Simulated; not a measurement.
Computed results, one entry a study.

**A hypothetical structure for RbGeF3**

Symmetry: Pm-3m, No. 221, cubic system. The conventional cell has a = 4.426 Å, b = 4.426 Å, c = 4.426 Å, α = 90.00°, β = 90.00°, γ = 90.00°. Nearest to Rb lie 12 F at 3.13 Å. Ge has 6 F at 2.21 Å nearest. F has 2 Ge at 2.21 Å and 4 Rb at 3.13 Å nearest. Farther neighbours and most contacts between anions are not listed.

```xyz
5
Lattice="4.4256 0.0000 0.0000 0.0000 4.4256 0.0000 0.0000 0.0000 4.4256" Properties=species:S:1:pos:R:3 pbc="T T T"
Rb    0.0000    0.0000    0.0000
Ge    2.2128    2.2128    2.2128
F     2.2128    2.2128    0.0000
F     2.2128    0.0000    2.2128
F     0.0000    2.2128    2.2128
```

| Quantity | Value |
| --- | --- |
| method | DFT, r2SCAN, plane-wave PAW, files of the set soft_1, scalar-relativistic, no spin, cell and ions relaxed at zero pressure; PAW set soft_1 (and 1 further level or step) |
| program | unnamed code |
| settings of one run | cutoff 500 eV, 6×6×6 k-mesh, Fermi-Dirac occupations, smearing width 0.05 eV, PAW set soft 1 |
| cost | 2 runs, 15 s in all on 4 threads of Intel Xeon Platinum 8375C at 2.90GHz (Ice Lake), shared host (the runs of this entry) |
| space group, relaxed | Pm-3m |
| conventional cell | a = 4.426, b = 4.426, c = 4.426 Å; α = 90.0°, β = 90.0°, γ = 90.0° |
| volume per atom | 17.34 Å³ (guess 21.11) |

RbGeF3 relaxes to Pm-3m with a = 4.426, b = 4.426 and c = 4.426 Å. The guessed volume was 22 % too large.

[Logs are printed without paths, hosts, clocks, repeated set-up lines and the standing remarks that a program may print on its own settings, such as how far it seeks lower states.]

[Hosts, paths, dates, database ids (printed as entryN), source tags and the programs' standing remarks are cut or masked in the printed files.]
